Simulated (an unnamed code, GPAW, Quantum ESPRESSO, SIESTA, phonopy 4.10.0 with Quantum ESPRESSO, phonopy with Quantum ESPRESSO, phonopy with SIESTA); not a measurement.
# SrNb (Pm-3m): modes at Γ in several programs

Aim: the zone-centre modes of SrNb (Pm-3m) from the forces on displaced atoms, in more than one program.

Calculated with Quantum ESPRESSO 7.5; DFT PBEsol, plane waves, GBRV ultrasoft pseudopotentials (first level).

The structure was built from a prototype and need not be the compound's stable phase.

### Step 1. Starting point

Symmetry: Pm-3m, No. 221, cubic system. Conventional cell: a = 4.108 Å, b = 4.108 Å, c = 4.108 Å, α = 90.00°, β = 90.00°, γ = 90.00°. Nb has 8 Sr at 3.56 Å nearest. Sr has 8 Nb at 3.56 Å nearest. Farther neighbours are not listed.

### Step 2. A first look

A cheap run with smearing and empty bands tells whether the crystal has a gap, which sets the smearing width and the k meshes later on.

This step: DFT PBEsol, scalar-relativistic, plane waves, PAW; PAW set soft_1 (unnamed code).

File input.yaml:

```yaml
crystal:
  lattice:
    - [4.10848925, 0.0, 0.0]
    - [0.0, 4.10848925, 0.0]
    - [0.0, 0.0, 4.10848925]
  atoms:
    - { symbol: Nb, position: [0.0, 0.0, 0.0] }
    - { symbol: Sr, position: [0.5, 0.5, 0.5] }
kpoints:
  mp_grid: { grid: [4, 4, 4] }
hamiltonian:
  xc: pbesol
  pseudopotentials: { kind: paw, paw: { folder: soft_1 }, xc_functional: pbe }
scf:
  occupations: { method: gaussian, width: 0.1 }
output:
  forces: true
  stress: true
  eigenvalues: true
```

Command:

```bash
> dft run input.yaml --threads 4 --pin off --max-ram 9216MiB --backend cpu --events-out ev --progress --plain --runs-dir out
```

Numbers of over 12 decimals in the logs are rounded to 6 here.

Output:

```text
Engine: dft, aarch64-unknown-linux-gnu
Pseudopotentials: kind: paw
Pseudopotential: Nb, paw, valence charge 13, recommended cutoff 420 eV (normal), soft_1/Nb.paw
Pseudopotential: Sr, paw, valence charge 10, recommended cutoff 420 eV (normal), soft_1/Sr.paw
Functional definition: PBEsol
  exchange = pbesol_x
  correlation = pbesol_c
Crystal: 2 atoms, lattice volume = 69.350 Å³
Basis set: ecut = 420 eV, 1357 PW (Γ), exchange–correlation on 60×60×60 points (8 copies of the dense FFT grid, shifted against one another)
Bands: 16, of which v1, the nominal top of the filled ones, is band 12 counted from 1 (11 counted from 0)
Symmetry: 48 space group operations
Space group: Pm-3m (ITA 221), of the structure as read, at distance tolerance 4.1e-5 Å
k-points: 10 of 64
Non-local potential: Nb, projectors of the file, l = 0: 3, l = 1: 2, l = 2: 2, l = 3: 1
Non-local potential: Sr, projectors of the file, l = 0: 3, l = 1: 2, l = 2: 2
[...]
E_ewald      = -1702.895935
  E_core_change = 0.323057  (= ΣΔE_core)
  E_smearing   = -0.027026  (= −TS)
  E_closure    = 0.000000  (closes the sum)
  Σ components = -7984.261630   (vs F -7984.261630, Δ=0.00e0)
--- Forces (eV/Å), atoms counted from 1 ---
  atom   1  Nb    -0.00000000     0.00000000     0.00000000
  atom   2  Sr    -0.00000000     0.00000000     0.00000000
  max |Σ_I F_I| component: 3.75e-30 eV/Å
--- Stress (GPa, compression-positive) ---
       -7.460951       0.000000       0.000000
        0.000000      -7.460951       0.000000
        0.000000       0.000000      -7.460951
  P = ⅓ Tr σ = -7.4610 GPa (-74.610 kbar)
--- Band table (eV; the first three rows and the last of 10) ---
  k-point 0: bands = [... 8 lower, 3.9363, 6.8245, 6.8245, 8.6508, 8.6508, 8.6508, 11.8093, 11.8093]
  k-point 1: bands = [... 8 lower, 4.6704, 7.1099, 7.1145, 8.4930, 8.4930, 8.7686, 10.8950, 11.0788]
  k-point 2: bands = [... 8 lower, 6.1306, 6.7071, 7.5093, 8.3534, 8.3534, 8.8979, 9.6761, 10.2997]
  k-point 9: bands = [... 8 lower, 7.5701, 7.5701, 7.5701, 8.6107, 8.6107, 8.6107, 9.5179, 9.5179]
[key lines of the parts left out:]
SCF converged after 8 iterations
Free energy (F): -7984.261630 eV
Fermi energy:    7.940517 eV
```

The job ended after 0.51 s (4 threads of Arm Neoverse V1, shared host; peak memory 0.31 GiB).

Worked out from the results:

```
pressure          : -7.461 GPa
volume per atom   : 34.67 Å³
gap on the k-mesh : 0 eV
```

No gap opens on this mesh, so smearing is kept; the start stands at -7.5 GPa.

### Step 3. The level's own cell, Quantum ESPRESSO PBEsol

A level has its own equilibrium cell, which is sought here; levels that aren't relaxed below take the first one's cell. Plane waves with GBRV ultrasoft potentials: the basis doesn't move with the atoms and converges with the cutoff.

This step: DFT PBEsol, plane waves, GBRV ultrasoft pseudopotentials (Quantum ESPRESSO 7.5).

File relax.py:

```python
import os
import numpy as np
from ase.io import read, write
from ase.calculators.espresso import Espresso, EspressoProfile
from ase.constraints import FixSymmetry
from ase.optimize import BFGS
from ase.filters import FrechetCellFilter

def calculator(label):
    return Espresso(profile=EspressoProfile(command='mpirun -n 4 pw.x -nk 4', pseudo_dir=os.path.abspath('pseudo')), directory=label,
                    pseudopotentials={'Nb': 'Nb.upf', 'Sr': 'Sr.upf'}, kpts=(10, 10, 10),
                    input_data=dict(ecutwfc=54.0, ecutrho=324.0, occupations='smearing', smearing='fd', degauss=0.00735, conv_thr=1e-10,
                                    mixing_beta=0.7, electron_maxstep=200, tprnfor=True, tstress=True, disk_io='none'))

atoms = read('POSCAR')
atoms.set_constraint(FixSymmetry(atoms, symprec=1e-3))
atoms.calc = calculator('relax')
opt = BFGS(FrechetCellFilter(atoms), trajectory='relax.traj')
if not opt.run(fmax=0.002, steps=80):
    raise RuntimeError('relaxation not converged')
print('cell', atoms.cell.cellpar().round(4), 'volume per atom', round(atoms.get_volume() / len(atoms), 4))
```

File POSCAR:

```
Nb Sr
 1.0000000000000000
     4.1084892499999999    0.0000000000000000    0.0000000000000000
     0.0000000000000000    4.1084892499999999    0.0000000000000000
     0.0000000000000000    0.0000000000000000    4.1084892499999999
 Nb  Sr 
   1   1
Direct
  0.0000000000000000  0.0000000000000000  0.0000000000000000
  0.5000000000000000  0.5000000000000000  0.5000000000000000
```

Command:

```bash
> python relax.py
```

Output:

```text
[clock times left out]
Step          Energy          fmax
BFGS:    0    -2554.260339        1.539229
BFGS:    1    -2554.356647        1.385293
BFGS:    2    -2554.684979        0.383410
BFGS:    3    -2554.706028        0.056983
BFGS:    4    -2554.706455        0.002106
BFGS:    5    -2554.706453        0.000048
cell [ 3.7497  3.7497  3.7497 90.     90.     90.    ] volume per atom 26.3617
```

The steps of the relaxation:

```
step  energy less that of the first step (eV)  volume (Å³)
   1                                   0.0000        69.35
   2                                  -0.0963        67.10
   3                                  -0.4246        49.87
   4                                  -0.4457        53.18
   5                                  -0.4461        52.74
   6                                  -0.4461        52.72
```

```
conventional cell, symmetrised  before  after   change
                         a (Å)   4.108  3.750   -8.7 %
                         b (Å)   4.108  3.750   -8.7 %
                         c (Å)   4.108  3.750   -8.7 %
              volume (Å³/atom)   34.67  26.36  -24.0 %
```

Final coordinates:

```xyz
2
Lattice="3.7497 0.0000 0.0000 0.0000 3.7497 0.0000 0.0000 0.0000 3.7497" Properties=species:S:1:pos:R:3 pbc="T T T"
Nb    0.0000    0.0000    0.0000
Sr    1.8749    1.8749    1.8749
```

Numbers from this step:

| Quantity | Value |
| --- | --- |
| volume per atom | 26.36 Å³ |

The cutoff is raised for this step, since the stress converges more slowly than the forces and a low one would shrink the cell.

### Step 4. Displaced cells, Quantum ESPRESSO PBEsol (own cell)

At the zone centre all cells move alike, so single atoms of the unit cell are moved, by 0.02 Å along the few directions that symmetry leaves unlike.

File forces.py:

```python
import os
import numpy as np
from ase.io import read, write
from ase.calculators.espresso import Espresso, EspressoProfile
from glob import glob

def calculator(label):
    return Espresso(profile=EspressoProfile(command='mpirun -n 4 pw.x -nk 4', pseudo_dir=os.path.abspath('pseudo')), directory=label,
                    pseudopotentials={'Nb': 'Nb.upf', 'Sr': 'Sr.upf'}, kpts=(10, 10, 10),
                    input_data=dict(ecutwfc=40.0, ecutrho=240.0, occupations='smearing', smearing='fd', degauss=0.00735, conv_thr=1e-10,
                                    mixing_beta=0.7, electron_maxstep=200, tprnfor=True, tstress=False, disk_io='none'))

forces = []
for name in sorted(glob('POSCAR-*')):
    atoms = read(name, format='vasp')
    atoms.calc = calculator(name.replace('POSCAR', 'disp'))
    forces.append(atoms.get_forces())
    print(name, 'energy', round(atoms.get_potential_energy(), 6), 'eV  largest force', round(float(abs(forces[-1]).max()), 5), 'eV/A', flush=True)
np.save('forces.npy', np.array(forces))
```

File POSCAR:

```
Nb Sr
 1.0000000000000000
     3.7497377000000007    0.0000000000000000    0.0000000000000000
     0.0000000000000000    3.7497377000000007    0.0000000000000000
     0.0000000000000000    0.0000000000000000    3.7497377000000007
 Nb  Sr 
   1   1
Direct
  0.0000000000000000  0.0000000000000000  0.0000000000000000
  0.4999999999999999  0.4999999999999999  0.4999999999999999
```

File displace.py:

```python
import phonopy
from phonopy.interface.calculator import read_crystal_structure, write_supercells_with_displacements

cell, info = read_crystal_structure('POSCAR', interface_mode='vasp')
ph = phonopy.Phonopy(cell, supercell_matrix=[1, 1, 1], primitive_matrix='P')
ph.generate_displacements(distance=0.02)
write_supercells_with_displacements('vasp', ph.supercell, ph.supercells_with_displacements)
ph.save('phonopy_disp.yaml')
print(len(ph.supercells_with_displacements), 'displaced supercells of', len(ph.supercell), 'atoms')
```

Command:

```bash
> python displace.py
> python forces.py
```

Output:

```text
POSCAR-001 energy -2554.694783 eV  largest force 0.08643 eV/A
POSCAR-002 energy -2554.694793 eV  largest force 0.086 eV/A
```

The largest force component is 0.086 eV/Å. The forces are taken at 40 Ry, well under the cutoff of the relaxation, so they carry a larger basis error.

### Step 5. Force constants by phonopy, Quantum ESPRESSO PBEsol (own cell)

Forces over shifts give the constants, symmetry fills in the rest, and the drift of the forces is removed so that the acoustic modes vanish at Γ.

File phonons.py:

```python
import numpy as np
import phonopy

ph = phonopy.load('phonopy_disp.yaml', produce_fc=False, is_nac=False)
f = np.load('forces.npy')
ph.forces = f - f.mean(axis=1, keepdims=True)
ph.produce_force_constants()
ph.symmetrize_force_constants()
ph.run_qpoints([[0, 0, 0]])
print('THz', np.round(ph.qpoints.frequencies[0], 3))
ph.set_irreps([0, 0, 0], degeneracy_tolerance=0.05)
ph.show_irreps()
```

Command:

```bash
> python phonons.py
```

Output:

```text
THz [-0.    -0.    -0.     4.834  4.834  4.834]

-------------------------------
  Irreducible representations
-------------------------------
q-point: [0. 0. 0.]
Point group: m-3m
Point group at q-point: m-3m

Original rotation matrices:

     1         2         3         4         5         6
 --------  --------  --------  --------  --------  --------
  1  0  0  -1  0  0   0 -1  0   0  1  0  -1  0  0   1  0  0
  0  1  0   0 -1  0   1  0  0  -1  0  0   0 -1  0   0  1  0
  0  0  1   0  0 -1   0  0  1   0  0 -1   0  0  1   0  0 -1

     7         8         9        10        11        12
 --------  --------  --------  --------  --------  --------
  0  1  0   0 -1  0   1  0  0  -1  0  0   0 -1  0   0  1  0
 -1  0  0   1  0  0   0 -1  0   0  1  0  -1  0  0   1  0  0
  0  0  1   0  0 -1   0  0 -1   0  0  1   0  0 -1   0  0  1

    13        14        15        16        17        18
 --------  --------  --------  --------  --------  --------
 -1  0  0   1  0  0   0  1  0   0 -1  0   0  0  1   0  0 -1
  0  1  0   0 -1  0   1  0  0  -1  0  0   1  0  0  -1  0  0
  0  0 -1   0  0  1   0  0 -1   0  0  1   0  1  0   0 -1  0

    19        20        21        22        23        24
 --------  --------  --------  --------  --------  --------
  0  0  1   0  0 -1   0  0  1   0  0 -1   0  0  1   0  0 -1
  0 -1  0   0  1  0  -1  0  0   1  0  0   0  1  0   0 -1  0
  1  0  0  -1  0  0   0 -1  0   0  1  0  -1  0  0   1  0  0

    25        26        27        28        29        30
 --------  --------  --------  --------  --------  --------
  0  0 -1   0  0  1   0  0 -1   0  0  1   0  0 -1   0  0  1
  1  0  0  -1  0  0   0 -1  0   0  1  0  -1  0  0   1  0  0
  0 -1  0   0  1  0  -1  0  0   1  0  0   0  1  0   0 -1  0

    31        32        33        34        35        36
 --------  --------  --------  --------  --------  --------
  0  0 -1   0  0  1   0  1  0   0 -1  0   1  0  0  -1  0  0
[...]
37        38        39        40        41        42
 --------  --------  --------  --------  --------  --------
[...]
43        44        45        46        47        48
 --------  --------  --------  --------  --------  --------
[...]
Transformation matrix:

 1.000  0.000  0.000
 0.000  1.000  0.000
 0.000  0.000  1.000

Rotation matrices after transformation matrix:

     E         i        C4        S4       C4^2       sgh
 --------  --------  --------  --------  --------  --------
[...]
C4        S4       C4^2       sgh       C2        sgd
 --------  --------  --------  --------  --------  --------
[...]
C4^2       sgh       C2        sgd       C3        S6
 --------  --------  --------  --------  --------  --------
[...]
C2        sgd       C3        S6        C4        S4
 --------  --------  --------  --------  --------  --------
[...]
C3        S6        C2        sgd       C3        S6
 --------  --------  --------  --------  --------  --------
[...]
C4        S4        C3        S6        C4        S4
 --------  --------  --------  --------  --------  --------
[...]
0  1  0   0 -1  0   0  0  1   0  0 -1   0  0  1   0  0 -1
  1  0  0  -1  0  0   1  0  0  -1  0  0   0 -1  0   0  1  0

    C3        S6        C2        sgd       C3        S6
 --------  --------  --------  --------  --------  --------
  0 -1  0   0  1  0  -1  0  0   1  0  0   0 -1  0   0  1  0
  0  0  1   0  0 -1   0  0  1   0  0 -1   0  0 -1   0  0  1
 -1  0  0   1  0  0   0  1  0   0 -1  0   1  0  0  -1  0  0

    C2        sgd       C3        S6        C4        S4
 --------  --------  --------  --------  --------  --------
 -1  0  0   1  0  0   0  1  0   0 -1  0   1  0  0  -1  0  0
  0  0 -1   0  0  1   0  0 -1   0  0  1   0  0 -1   0  0  1
  0 -1  0   0  1  0  -1  0  0   1  0  0   0  1  0   0 -1  0

Character table:

  1 (  -0.000): T1u
    ( 3,   0.0) ( 3, 180.0) ( 1,   0.0) ( 1, 180.0) ( 1, 180.0) ( 1,   0.0)
    ( 1,   0.0) ( 1, 180.0) ( 1, 180.0) ( 1,   0.0) ( 1, 180.0) ( 1,   0.0)
    ( 1, 180.0) ( 1,   0.0) ( 1, 180.0) ( 1,   0.0) ( 0,   0.0) ( 0,   0.0)
    ( 1, 180.0) ( 1,   0.0) ( 0,   0.0) ( 0,   0.0) ( 1,   0.0) ( 1, 180.0)
    ( 0,   0.0) ( 0,   0.0) ( 1, 180.0) ( 1,   0.0) ( 0,   0.0) ( 0,   0.0)
    ( 1,   0.0) ( 1, 180.0) ( 0,   0.0) ( 0,   0.0) ( 1,   0.0) ( 1, 180.0)
    ( 0,   0.0) ( 0,   0.0) ( 1, 180.0) ( 1,   0.0) ( 0,   0.0) ( 0,   0.0)
    ( 1, 180.0) ( 1,   0.0) ( 0,   0.0) ( 0,   0.0) ( 1,   0.0) ( 1, 180.0)

  4 (   4.834): T1u
    ( 3,   0.0) ( 3, 180.0) ( 1,   0.0) ( 1, 180.0) ( 1, 180.0) ( 1,   0.0)
    ( 1,   0.0) ( 1, 180.0) ( 1, 180.0) ( 1,   0.0) ( 1, 180.0) ( 1,   0.0)
    ( 1, 180.0) ( 1,   0.0) ( 1, 180.0) ( 1,   0.0) ( 0,   0.0) ( 0,   0.0)
    ( 1, 180.0) ( 1,   0.0) ( 0,   0.0) ( 0,   0.0) ( 1,   0.0) ( 1, 180.0)
    ( 0,   0.0) ( 0,   0.0) ( 1, 180.0) ( 1,   0.0) ( 0,   0.0) ( 0,   0.0)
    ( 1,   0.0) ( 1, 180.0) ( 0,   0.0) ( 0,   0.0) ( 1,   0.0) ( 1, 180.0)
    ( 0,   0.0) ( 0,   0.0) ( 1, 180.0) ( 1,   0.0) ( 0,   0.0) ( 0,   0.0)
    ( 1, 180.0) ( 1,   0.0) ( 0,   0.0) ( 0,   0.0) ( 1,   0.0) ( 1, 180.0)
```

Worked out from the results:

```yaml
highest_optical_zone_centre_mode_no_lo_to_term: 161.2 cm⁻¹
lowest_optical_zone_centre_mode: 161.2 cm⁻¹
```

No LO-TO term; unit eigenvectors of the mass-weighted matrix. Modes at Γ, with each element's share of the kinetic energy:

```
mode  frequency (cm⁻¹)  symmetry  Nb %  Sr %
   1               0.0       T1u    51    49
   2               0.0       T1u    51    49
   3               0.0       T1u    51    49
   4             161.2       T1u    49    51
   5             161.2       T1u    49    51
   6             161.2       T1u    49    51
```

Displacements in mode 5 (161.2 cm⁻¹), the largest set to 1:
```
Nb1  0.00 -0.94  0.00
Sr2  0.00  1.00  0.00
```

The lowest optical mode at Γ lies at 161 cm⁻¹.

### Step 6. The level's own cell, SIESTA PBEsol TZP

A level has its own equilibrium cell, which is sought here; levels that aren't relaxed below take the first one's cell. Strictly confined atomic orbitals (TZP) keep the basis small; forces then carry an error of the basis and a ripple from the real-space grid.

This step: DFT PBEsol, numerical atomic orbitals (TZP), PseudoDojo norm-conserving pseudopotentials converted to PSML (SIESTA 5.4.2).

File relax.py:

```python
import os
import numpy as np
from ase.io import read, write
from ase.units import Rydberg
from ase.calculators.siesta import Siesta
from ase.calculators.siesta.parameters import Species
from ase.constraints import FixSymmetry
from ase.optimize import BFGS
from ase.filters import FrechetCellFilter

def calculator(label):
    return Siesta(label='siesta', directory=label, command='mpirun -n 4 siesta < PREFIX.fdf > PREFIX.out', xc='PBEsol', basis_set='TZP',
                  energy_shift=0.002 * Rydberg, mesh_cutoff=800 * Rydberg, spin='non-polarized', pseudo_path=os.path.abspath('pseudo'), symlink_pseudos=True,
                  species=[Species(symbol=e, basis_set='TZP', pseudopotential=e + '.psml') for e in ['Nb', 'Sr']],
                  fdf_arguments={'kgrid.MonkhorstPack': ['12 0 0 0.0', '0 12 0 0.0', '0 0 12 0.0'], 'SCF.DM.Tolerance': 1e-6, 'MaxSCFIterations': 200, 'SCF.MustConverge': True,
                                 'ElectronicTemperature': '0.1 eV', 'SCF.Mixer.Weight': 0.2, 'SCF.Mixer.History': 8, 'Diag.ParallelOverK': True,
                                 'Grid.CellSampling': ['0.5 0.5 0.0', '0.5 0.0 0.5', '0.0 0.5 0.5']})

atoms = read('POSCAR')
atoms.set_constraint(FixSymmetry(atoms, symprec=1e-3))
atoms.calc = calculator('relax')
opt = BFGS(FrechetCellFilter(atoms), trajectory='relax.traj')
if not opt.run(fmax=0.002, steps=80):
    raise RuntimeError('relaxation not converged')
print('cell', atoms.cell.cellpar().round(4), 'volume per atom', round(atoms.get_volume() / len(atoms), 4))
```

POSCAR is that of step 4.

Command:

```bash
> python relax.py
```

Output:

```text
[clock times left out]
Step          Energy          fmax
BFGS:    0    -2619.520532        1.736760
BFGS:    1    -2619.634687        1.331738
BFGS:    2    -2619.804957        0.125027
BFGS:    3    -2619.806770        0.021071
BFGS:    4    -2619.806824        0.001119
cell [ 3.9748  3.9748  3.9748 90.     90.     90.    ] volume per atom 31.398
```

Relaxation path:

```
step  energy less that of the first step (eV)  volume (Å³)
   1                                   0.0000        52.72
   2                                  -0.1142        54.72
   3                                  -0.2844        61.85
   4                                  -0.2862        62.63
   5                                  -0.2863        62.80
```

```
conventional cell, symmetrised  before  after   change
                         a (Å)   3.750  3.975   +6.0 %
                         b (Å)   3.750  3.975   +6.0 %
                         c (Å)   3.750  3.975   +6.0 %
              volume (Å³/atom)   26.36  31.40  +19.1 %
```

Final coordinates:

```xyz
2
Lattice="3.9748 0.0000 0.0000 0.0000 3.9748 0.0000 0.0000 0.0000 3.9748" Properties=species:S:1:pos:R:3 pbc="T T T"
Nb    0.0000    0.0000    0.0000
Sr    1.9874    1.9874    1.9874
```

Worked out from the results:

| Item | Value |
| --- | --- |
| volume per atom | 31.40 Å³ |

Its volume is 19.1 % above that of the first level, more than one functional should allow: the basis or the potentials of one of the two are at fault.

(Part 1 of 2 ends here.)

[Host names and launcher messages were left out of these logs when they were recorded.]

[Logs are printed without paths, hosts, clocks, repeated set-up lines and the standing remarks that a program may print on its own settings, such as how far it seeks lower states.]

[Hosts, paths, dates, database ids (printed as entryN), source tags and the programs' standing remarks are cut or masked in the printed files.]
